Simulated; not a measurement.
# Sc2COF MXene monolayer in a perpendicular field

Aim: how the Sc2COF MXene monolayer screens a field along its normal, and what the field does to its bands. A positive field points along +c.

Method: plane-wave DFT, PBE-D3(BJ), built-in PAW.

Report form: the programs' logs are mostly left out.

### 1. The structure

The cell holds 5 atoms: 1 F, 2 Sc, 1 C and 1 O. Cell: a = 3.226 Å, b = 3.226 Å, c = 40.368 Å, α = 90.0°, β = 90.0°, γ = 120.0°. Vacuum lies along c.

### 2. Relaxation

The starting cell is a guess, so the in-plane lattice and the atoms are relaxed first, with the slab cut off from its images along the normal.

The input, input.yaml:

```yaml
crystal:
  lattice:
    - [3.22608, 0.0, 0.0]
    - [-1.61304, 2.7938672346, 0.0]
    - [0.0, 0.0, 40.3677128248]
  atoms:
    - { symbol: F, position: [0.3333333333, 0.6666666667, 0.442185072] }
    - { symbol: Sc, position: [0.6666666667, 0.3333333333, 0.4662129331], spin: 1.0 }
    - { symbol: C, position: [0.0, 0.0, 0.4977461841] }
    - { symbol: Sc, position: [0.3333333333, 0.6666666667, 0.529279435], spin: 1.0 }
    - { symbol: O, position: [0.6666666667, 0.3333333333, 0.557814928] }
  periodic: [true, true, false]
magnetization:
  spin_polarized: true
kpoints:
  mp_grid: { grid: [12, 12, 1] }
hamiltonian:
  xc: pbe
  dispersion: d3bj
scf:
  occupations: { method: fermi_dirac, width: 0.05 }
  convergence: { dr2_threshold: 1.0e-09 }
relax:
  f_tol: 0.004
  max_steps: 90
  cell: {}
output:
  write_potential: true
  write_density: true
  volumetric_format: npy
```

Command:

```sh
dft run input.yaml --threads 4 --pin off --max-ram 6144MiB --backend cpu --events-out ev --progress --plain --runs-dir out
```

Run time: 61 s. Hardware: 4 threads of AMD EPYC 9R14 (Zen 4), shared host; peak memory 0.93 GiB; 3.9 min of CPU time.

Relaxation path:

```tsv
step	energy less that of the first step (eV)	largest force component (eV/Å)	volume (Å³)
1	0.0000	4.7063	363.84
2	-0.9330	2.2833	366.20
3	-1.1398	0.9645	358.37
4	-1.1821	0.2337	364.72
5	-1.1832	0.0922	366.79
6	-1.1845	0.0385	365.69
7	-1.1849	0.0089	365.26
8	-1.1848	0.0018	365.34
9*	-1.1856	0.0018	365.34
```

Relaxation steps marked * repeat the geometry before them on a plane-wave basis chosen anew for their cell, so energy and pressure can jump there.

Forces are held to the 6 operations that the run works with; a distortion that breaks them can't arise in this run.

```tsv
cell as run	before	after	change
a (Å)	3.226	3.233	+0.2 %
b (Å)	3.226	3.233	+0.2 %
```

The atoms that moved most (Å, along periodic axes as changes of fractional coordinates times the final cell, across vacuum about the mean position):

```tsv
atom	dx	dy	dz	length
Sc4	0.000	0.000	0.351	0.351
F1	0.000	0.000	-0.219	0.219
O5	0.000	0.000	-0.059	0.059
C3	0.000	0.000	-0.051	0.051
Sc2	0.000	0.000	-0.021	0.021
```

Final coordinates:

```xyz
5
Lattice="3.2327 0.0000 0.0000 -1.6163 2.7996 0.0000 0.0000 0.0000 40.3677" Properties=species:S:1:pos:R:3
F     0.0000    1.8664   17.6311
Sc    1.6163    0.9332   18.7991
C     0.0000    0.0000   20.0414
Sc    0.0000    1.8664   21.7164
O     1.6163    0.9332   22.4583
```

Numbers from this step:

- energy at zero smearing: -5904.4114 eV
- total moment: 0.8026 μB
- site moments: 0.009157, 0.08102, 0.4547, 0.004364, 0.03743 μB

Site moment by atom:

```tsv
atom	site moment (μB)
F1	0.009
Sc2	0.081
C3	0.455
Sc4	0.004
O5	0.037
```

The lattice constant a goes from 3.226 to 3.233 Å.

### 3. Atoms held, field 0

A sawtooth potential applies the field, turning back in the middle of the vacuum. With the dipole correction the typed value is the field outside the slab. The induced dipole is small, so the SCF threshold is tight.

The cell differs from the one that the last finished run ended in (c 40.368 → 22.827 Å).

The input, input.yaml:

```yaml
crystal:
  lattice:
    - [3.2326848217, 0.0, 0.0]
    - [-1.6163424108, 2.799587178, 0.0]
    - [0.0, 0.0, 22.8272087665]
  atoms:
    - { symbol: F, position: [0.3333333333, 0.6666666667, 0.3942663377], spin: 0.01 }
    - { symbol: Sc, position: [0.6666666667, 0.3333333333, 0.4454349945], spin: 0.08 }
    - { symbol: C, position: [0.0, 0.0, 0.4998552286], spin: 0.45 }
    - { symbol: Sc, position: [0.3333333333, 0.6666666667, 0.5732349493] }
    - { symbol: O, position: [0.6666666667, 0.3333333333, 0.6057336623], spin: 0.04 }
magnetization:
  spin_polarized: true
kpoints:
  mp_grid: { grid: [18, 18, 1] }
  band_path:
    path: [[0, 0, 0], [0.5, 0, 0], [0.33333333, 0.33333333, 0], [0, 0, 0]]
    npoints: 16
hamiltonian:
  xc: pbe
  dispersion: d3bj
scf:
  occupations: { method: fermi_dirac, width: 0.02585 }
  convergence: { dr2_threshold: 1.0e-10 }
efield:
  axis: 3
  dipole_correction: true
  ramp_position: 0.97
  ramp_width: 0.06
  amplitude: 0
output:
  dos: { projected: true, e_range: [-6, 5] }
  bader: true
  write_potential: true
  write_density: true
  volumetric_format: npy
  elf: true
```

Wall time 22 s (4 threads); peak memory 0.85 GiB.

This step gave:

```
energy at zero smearing        : -5904.4135 eV
total moment                   : 0.8269 μB
site moments                   : 0.009475, 0.08386, 0.4689, 0.004491, 0.03750 μB
work function, upper face      : 6.772 eV
work function, lower face      : 5.214 eV
dipole along the normal        : -0.07793 e·Å
step between the vacuum levels : 1.558 eV
```

Running mean over a fixed 2.7 Å (it still follows the layers) of the planar mean; the ramp of the sawtooth is left out. Electron's electrostatic potential energy less the Fermi level against z:

```tsv
z (Å)	electron's electrostatic potential energy less the Fermi level (eV)
3.0	5.21
3.5	5.21
4.0	5.21
4.5	5.21
5.0	5.21
5.5	5.21
6.0	5.21
6.5	5.19
7.0	5.05
7.5	4.01
8.0	2.03
8.5	-0.377
9.0	-3.60
9.5	-6.02
10.0	-7.55
10.5	-7.63
11.0	-6.54
11.5	-5.70
12.0	-5.87
12.5	-6.72
13.0	-6.17
13.5	-5.03
14.0	-3.30
14.5	-0.153
15.0	3.30
15.5	5.76
16.0	6.61
16.5	6.74
17.0	6.77
17.5	6.77
18.0	6.77
18.5	6.77
19.0	6.77
19.5	6.77
```

The density of states has structure finer than the step of the table below, so its rows give means over 0.25 eV, whole bins alone (the curve runs from -6 to 1.99 eV). Peaks (eV: height): total -5.530: 27.1, -3.080: 5.84, -2.530: 17.3, -0.950: 5.56, -0.710: 7.53; up -5.590: 16.6, -5.530: 20.0, -3.080: 3.75, -2.530: 14.0, -2.140: 4.52, -0.950: 5.09, -0.430: 3.76; down -5.560: 16.0, -5.480: 18.3, -2.990: 3.76, -2.030: 5.77, -0.710: 5.24.

Table of density of states by energy, zero at the Fermi level; means over each step; values in states/eV a cell:

```tsv
energy (eV)	total	up	down
-5.75	3.13	1.64	1.49
-5.50	13.6	6.10	7.52
-5.25	0	0	0
-5.00	0	0	0
-4.75	0	0	0
-4.50	0	0	0
-4.25	0	0	0
-4.00	0	0	0
-3.75	0	0	0
-3.50	0.559	0.550	0.00833
-3.25	2.72	1.50	1.23
-3.00	4.09	1.84	2.25
-2.75	3.32	2.22	1.10
-2.50	5.96	3.38	2.58
-2.25	5.12	2.52	2.60
-2.00	2.82	0.904	1.92
-1.75	1.60	1.60	0
-1.50	2.05	0.708	1.34
-1.25	1.39	0.351	1.03
-1.00	2.54	2.04	0.502
-0.75	4.41	2.11	2.30
-0.50	3.76	2.71	1.05
-0.25	2.39	1.19	1.21
0.00	1.86	0.608	1.25
0.25	1.69	0.0524	1.63
0.50	0.908	0	0.908
0.75	0.525	0	0.525
1.00	0.00302	0	0.00302
1.25	0	0	0
```

Projected DOS per atom over height of the atomic layer and energy from the Fermi level. Layers: F Sc C Sc O from below.

Ten even steps from '_' (0.0 states/eV) to '@' (9.0 states/eV), each cell a mean:
```
__________
__________
__________
__________
__________
____..____
____::____
____::____
__________
__________
__________
________--
______..--
________::
________..
__________
__________
__________
__________
__________
@@________
--________
```
Columns: height of the atomic layer (Å) from 9 to 13.8 (not evenly spaced); rows upwards: energy from the Fermi level (eV) from -5.96 to 1.96.

Projected DOS per atom, spin up over height of the atomic layer and energy from the Fermi level. Layers: F Sc C Sc O from below.

Ten even steps from '_' (0.00 states/eV) to '@' (4.42 states/eV), each cell a mean:
```
__________
__________
__________
__________
__________
__________
____::____
____::__..
____..____
__________
________..
________--
____....--
________::
________..
__________
__________
__________
__________
__________
@@________
--________
```
Columns: height of the atomic layer (Å) from 9 to 13.8 (not evenly spaced); rows upwards: energy from the Fermi level (eV) from -5.96 to 1.96.

Projected DOS per atom, spin down over height of the atomic layer and energy from the Fermi level. Layers: F Sc C Sc O from below.

Values in states/eV, 22 rows by 5 columns, each cell a mean:
```
0.0 0.0 0.0 0.0 0.0
0.0 0.0 0.0 0.0 0.0
0.0 0.0 0.0 0.0 0.0
0.0 0.2 0.3 0.0 0.0
0.0 0.4 0.8 0.1 0.1
0.0 0.2 0.7 0.1 0.2
0.0 0.2 0.6 0.1 0.2
0.0 0.4 0.9 0.2 0.3
0.0 0.2 0.3 0.1 0.1
0.0 0.3 0.6 0.2 0.4
0.0 0.0 0.0 0.0 0.2
0.0 0.1 0.4 0.4 2.0
0.0 0.1 0.2 0.4 1.4
0.0 0.0 0.1 0.4 1.2
0.0 0.0 0.1 0.3 0.6
0.0 0.0 0.0 0.0 0.0
0.0 0.0 0.0 0.0 0.0
0.0 0.0 0.0 0.0 0.0
0.0 0.0 0.0 0.0 0.0
0.0 0.0 0.0 0.0 0.0
4.6 0.3 0.1 0.0 0.0
1.3 0.1 0.0 0.0 0.0
```
Columns: height of the atomic layer (Å) from 9 to 13.8 (not evenly spaced); rows upwards: energy from the Fermi level (eV) from -5.96 to 1.96.

Deep bands are left out, so band numbers here count from the lowest band kept and differ from the log's. Electronic bands along the path, in eV, zero at the Fermi level; # counts the bands kept:

```tsv
point	up #6	up #7	up #8	up #9	down #7	down #8	down #9	down #10
Γ	-2.80	-0.96	0.16	0.16	-2.74	-0.76	0.86	0.86
halfway	-2.44	-1.43	-0.50	-0.22	-2.38	-0.93	-0.19	0.52
M	-2.12	-1.60	-0.95	-0.43	-2.07	-1.38	-0.72	0.33
halfway	-2.11	-1.89	-1.00	-0.64	-2.00	-1.52	-0.75	-0.04
K	-2.51	-1.88	-1.14	-0.80	-2.25	-1.57	-0.86	-0.31
halfway	-2.29	-1.56	-0.53	-0.47	-2.16	-1.06	-0.23	0.20
Γ	-2.80	-0.96	0.16	0.16	-2.74	-0.76	0.86	0.86
```

Spin density in the ca plane at fractional y = 0.333, with atoms of Sc and O within 0.2 Å of it.

Ten even steps from '0' (-0.002 e/Å³) to '9' (0.069 e/Å³), each cell a mean:
```
00000000000000000000001213443100000000000000
00000000000000000000002753211000134300000000
00000000000000000000001883000000267510000000
00000000000000000000002643211000123200000000
00000000000000000000001113453100000000000000
00000000000000000000000013686310000000000000
00000000000000000000000013798410000000000000
00000000000000000000000013686310000000000000
```
Columns run along c (16.0 Å, from fractional 0.07 to 0.77 of the cell), rows up along a (3.2 Å). Atoms in or near the plane, at fractional coordinates: Sc at (0.45, 0.67), O at (0.61, 0.67).

ELF in the ca plane at fractional y = 0.333, with atoms of Sc and O within 0.2 Å of it. It is the smooth field of the valence electrons, not physical close to the nuclei.

Values, 5 rows by 16 columns, each cell a mean:
```
0.00 0.00 0.00 0.00 0.00 0.05 0.15 0.55 0.27 0.21 0.42 0.75 0.36 0.03 0.00 0.00
0.00 0.00 0.00 0.00 0.00 0.00 0.30 0.45 0.33 0.12 0.65 0.66 0.48 0.05 0.00 0.00
0.00 0.00 0.00 0.00 0.00 0.05 0.16 0.56 0.26 0.19 0.44 0.75 0.37 0.03 0.00 0.00
0.00 0.00 0.00 0.00 0.01 0.24 0.37 0.14 0.59 0.37 0.17 0.19 0.07 0.00 0.00 0.00
0.00 0.00 0.00 0.00 0.02 0.24 0.38 0.14 0.60 0.38 0.15 0.16 0.06 0.00 0.00 0.00
```
Columns run along c (16.0 Å, from fractional 0.12 to 0.82 of the cell), rows up along a (3.2 Å). Atoms in or near the plane, at fractional coordinates: Sc at (0.45, 0.67), O at (0.61, 0.67).

Electrostatic potential energy in the ca plane at fractional y = 0.333, with atoms of Sc and O within 0.2 Å of it. With pseudopotentials it is smooth inside the atoms' cores, unlike the true potential.

Ten even steps from '0' (-39 eV) to '9' (5 eV), each cell a mean:
```
99999999999999999999886435789988877899999999
99999999999999999999863000589999710499999999
99999999999999999999861000478999500189999999
99999999999999999999863001589998721499999999
99999999999999999999886445789988877999999999
99999999999999999999988778888886678999999999
99999999999999999999988888888876568999999999
99999999999999999999988778888887678999999999
```
Columns run along c (16.0 Å, from fractional 0.07 to 0.77 of the cell; values clipped at the 3rd and 97th percentile), rows up along a (3.2 Å). Atoms in or near the plane, at fractional coordinates: Sc at (0.45, 0.67), O at (0.61, 0.67).

The work function of the upper face is 6.77 eV.

### 4. Single point, field 0.05 V/Å

Edit input.yaml of step 3 so:

```diff
@@ -29,6 +29,4 @@
   ramp_width: 0.06
-  amplitude: 0
+  amplitude: 0.05
 output:
-  dos: { projected: true, e_range: [-6, 5] }
-  bader: true
   write_potential: true
@@ -36,2 +34 @@
   volumetric_format: npy
-  elf: true
```

Wall time 13 s (4 threads); peak memory 0.84 GiB.

The dipole is -0.0645 e·Å, 0.0134 e·Å from its value without field.

### 5. Atoms held, field -0.05 V/Å

Edit input.yaml of step 4 so:

```diff
@@ -29,3 +29,3 @@
   ramp_width: 0.06
-  amplitude: 0.05
+  amplitude: -0.05
 output:
```

Elapsed: 13 s, on 4 threads; peak memory 0.85 GiB; 49 s of CPU time.

The dipole is -0.0913 e·Å, -0.0134 e·Å from its value without field.

### 6. Single point, field 0.1 V/Å

Edit input.yaml of step 5 so:

```diff
@@ -27,5 +27,5 @@
   dipole_correction: true
-  ramp_position: 0.97
-  ramp_width: 0.06
-  amplitude: -0.05
+  ramp_position: 0.9412
+  ramp_width: 0.1346
+  amplitude: 0.1
 output:
```

Wall time 14 s (4 threads); peak memory 0.84 GiB.

The dipole is -0.0511 e·Å, 0.0268 e·Å from its value without field.

### 7. Atoms held, field 0.2 V/Å

Edit input.yaml of step 6 so:

```diff
@@ -29,3 +29,3 @@
   ramp_width: 0.1346
-  amplitude: 0.1
+  amplitude: 0.2
 output:
```

Run time: 14 s. Hardware: 4 threads; peak memory 0.84 GiB.

The dipole is -0.0243 e·Å, 0.0537 e·Å from its value without field.

### 8. Single point, field 0.3 V/Å

Edit input.yaml of step 7 so:

```diff
@@ -27,6 +27,8 @@
   dipole_correction: true
-  ramp_position: 0.9412
-  ramp_width: 0.1346
-  amplitude: 0.2
+  ramp_position: 0.9381
+  ramp_width: 0.1409
+  amplitude: 0.3
 output:
+  dos: { projected: true, e_range: [-6, 5] }
+  bader: true
   write_potential: true
@@ -34 +36,2 @@
   volumetric_format: npy
+  elf: true
```

The job ended after 22 s (4 threads; peak memory 0.85 GiB; 87 s of CPU time).

The dipole is 0.00261 e·Å, 0.0805 e·Å from its value without field.

### 9. Response, atoms held

This step: plane-wave DFT, PBE-D3(BJ), built-in PAW; response to a field along the normal, atoms held.

The dipoles give the slope, and the difference of two potentials shows where the field is screened.

Numbers from this step:

```
equivalent conductor thickness p/(ε₀AE) : 5.361 Å
distance between the outer atoms        : 4.827 Å
```

Table of dipole of the cell by applied field:

```tsv
applied field (V/Å)	dipole of the cell (e·Å)
-0.050	-0.0913
0.000	-0.0779
0.050	-0.0645
0.100	-0.0511
0.200	-0.0243
0.300	0.00261
```

Table of total moment by applied field:

```tsv
applied field (V/Å)	total moment (μB)
-0.050	0.823
0.000	0.827
0.050	0.831
0.100	0.834
0.200	0.842
0.300	0.850
```

Local field over the applied field, running mean. From the potentials at -0.05 and 0.05 V/Å; running mean over 2.5 Å. The local field over applied field by z:

```tsv
z (Å)	local field over applied field
4.5	1.000
5.0	1.000
5.5	0.999
6.0	0.995
6.5	0.982
7.0	0.945
7.5	0.861
8.0	0.743
8.5	0.609
9.0	0.466
9.5	0.320
10.0	0.210
10.5	0.135
11.0	0.0869
11.5	0.0731
12.0	0.0812
12.5	0.102
13.0	0.148
13.5	0.234
14.0	0.357
14.5	0.517
15.0	0.686
15.5	0.832
16.0	0.932
16.5	0.977
17.0	0.993
17.5	0.998
18.0	0.999
18.5	1.000
```

Electrons, planar mean, per unit field. Induced electron density against z:

z (Å), induced electron density (e/Å³ per V/Å) and a bar from the least value:
```
     4.14    0.00000 ################
     4.57    0.00000 ################
     4.99    0.00000 ################
     5.28    0.00000 ################
     5.71    0.00001 ################
     6.13    0.00003 ################
     6.56    0.00008 ################
     6.85    0.00016 #################
     7.28    0.00045 ##################
     7.70    0.00118 #####################
     8.13    0.00255 ###########################
     8.42    0.00315 ##############################
     8.85    0.00109 #####################
     9.27    0.00119 #####################
     9.70    0.00050 ##################
     9.99    0.00173 ########################
    10.41    0.00144 ######################
    10.84    0.00031 #################
    11.27    0.00005 ################
    11.56    0.00013 #################
    11.98   -0.00123 ###########
    12.41   -0.00075 #############
    12.84    0.00090 ####################
    13.13    0.00074 ###################
    13.55   -0.00170 #########
    13.98   -0.00119 ###########
    14.41   -0.00364 
    14.70   -0.00339 #
    15.12   -0.00189 ########
    15.55   -0.00083 ############
    15.98   -0.00033 ###############
    16.26   -0.00017 ###############
    16.69   -0.00006 ################
    17.12   -0.00002 ################
    17.55   -0.00001 ################
    17.83    0.00000 ################
    18.26    0.00000 ################
    18.69    0.00000 ################
```

By hand: between -0.05 and 0.05 V/Å the dipole changes by 0.02681 e·Å, a slope of 0.2681 e·Å²/V. A perfect conductor of thickness t has p = ε₀AEt, so t = 180.95 × 0.2681 / 9.050 = 5.36 Å (e/ε₀ = 180.95 V·Å, A in Å²).

The induced dipole is that of a conductor 5.36 Å thick.

### 10. The same run with other settings

This step: plane-wave DFT, PBE-D3(BJ), built-in PAW.

An input spoilt on purpose, to show how the run answers: it repeats the earlier run at 0.05 V/Å with efield.axis from 3 to 2, and scf.max_iter set to 60.

Edit input.yaml of step 8 so:

```diff
@@ -24,11 +24,10 @@
   convergence: { dr2_threshold: 1.0e-10 }
+  max_iter: 60
 efield:
-  axis: 3
+  axis: 2
   dipole_correction: true
-  ramp_position: 0.9381
-  ramp_width: 0.1409
-  amplitude: 0.3
+  ramp_position: 0.97
+  ramp_width: 0.06
+  amplitude: 0.05
 output:
-  dos: { projected: true, e_range: [-6, 5] }
-  bader: true
   write_potential: true
@@ -36,2 +35 @@
   volumetric_format: npy
-  elf: true
```

The job ended after 0.4 s (4 threads; peak memory 0.61 GiB).

The input was rejected at the start.

The program's message: “Error: efield: ion 2 (C) at fractional coordinate 0.0000 along the field axis lies inside the sawtooth ramp with 2 of the planes that the density is read on at each end, [0.8867, 0.1133] — the ramp mu …”

The fault put into the input: the field along an axis without vacuum.

### 11. A changed input: kpoints.mp_grid.shift = [0.5, 0.5, 0.0]

Another changed input: it repeats the earlier run at 0.05 V/Å with kpoints.mp_grid.shift to [0.5, 0.5, 0.0].

Edit input.yaml of step 10 so:

```diff
@@ -14,3 +14,3 @@
 kpoints:
-  mp_grid: { grid: [18, 18, 1] }
+  mp_grid: { grid: [18, 18, 1], shift: [0.5, 0.5, 0.0] }
   band_path:
@@ -24,5 +24,4 @@
   convergence: { dr2_threshold: 1.0e-10 }
-  max_iter: 60
 efield:
-  axis: 2
+  axis: 3
   dipole_correction: true
```

It took 28 s on 4 threads; peak memory 1.3 GiB.

Numbers from this step:

```
energy at zero smearing : -5904.4101 eV
total moment            : 0.8362 μB
site moments            : 0.009411, 0.08504, 0.4740, 0.004439, 0.03838 μB
dipole along the normal : -0.06427 e·Å
```

Deep bands are left out, so band numbers here count from the lowest band kept and differ from the log's. The electronic bands at the labelled points (eV, zero at the Fermi level; # counts the bands kept):

```tsv
point	up #6	up #7	up #8	up #9	down #7	down #8	down #9	down #10
Γ	-2.79	-0.96	0.15	0.15	-2.74	-0.76	0.86	0.86
halfway	-2.43	-1.43	-0.50	-0.23	-2.37	-0.93	-0.19	0.52
M	-2.11	-1.59	-0.95	-0.44	-2.06	-1.37	-0.72	0.33
halfway	-2.11	-1.89	-1.00	-0.65	-2.00	-1.52	-0.75	-0.03
K	-2.51	-1.88	-1.14	-0.80	-2.24	-1.57	-0.87	-0.30
halfway	-2.28	-1.57	-0.53	-0.47	-2.15	-1.06	-0.23	0.20
Γ	-2.79	-0.96	0.15	0.15	-2.74	-0.76	0.86	0.86
```

```tsv
quantity	this run	earlier run	difference
dipole along the normal (e·Å)	-0.06427	-0.06452	2.5e-4
total moment (μB)	0.8362	0.8306	0.0055
```

Nothing in the table moves by 0.01 in its unit (for the dipole 0.5 % and 5e-5 e·Å).

### 12. Results

```
gap without field                          : none
work function, upper face                  : 6.77 eV
step between the vacuum levels             : 1.56 eV
equivalent conductor thickness, atoms held : 5.36 Å
```

The induced dipole equals that of a perfect conductor 5.36 Å thick, while the outer atoms lie 4.83 Å apart. The two faces differ: the vacuum level above lies 1.56 eV higher than the one below. There is no gap over 0.03 eV, with or without the field. For an open d or f shell that can be the fault of a semilocal functional without a Hubbard term. The magnetic order is the one reached from the typed start; other orders were not compared. The MXene's terminations sit over the metal atoms of its far layer; the site over carbon or nitrogen, which some compounds prefer, was not run.

[Logs are printed without paths, hosts, clocks, repeated set-up lines and the standing remarks that a program may print on its own settings, such as how far it seeks lower states.]

[Hosts, paths, dates, database ids (printed as entryN), source tags and the programs' standing remarks are cut or masked in the printed files.]

[Maps of the electrostatic potential energy from the program leave out the sawtooth potential of an applied field or a dipole correction, so their vacuum need not be flat; planar profiles and work functions include it.]
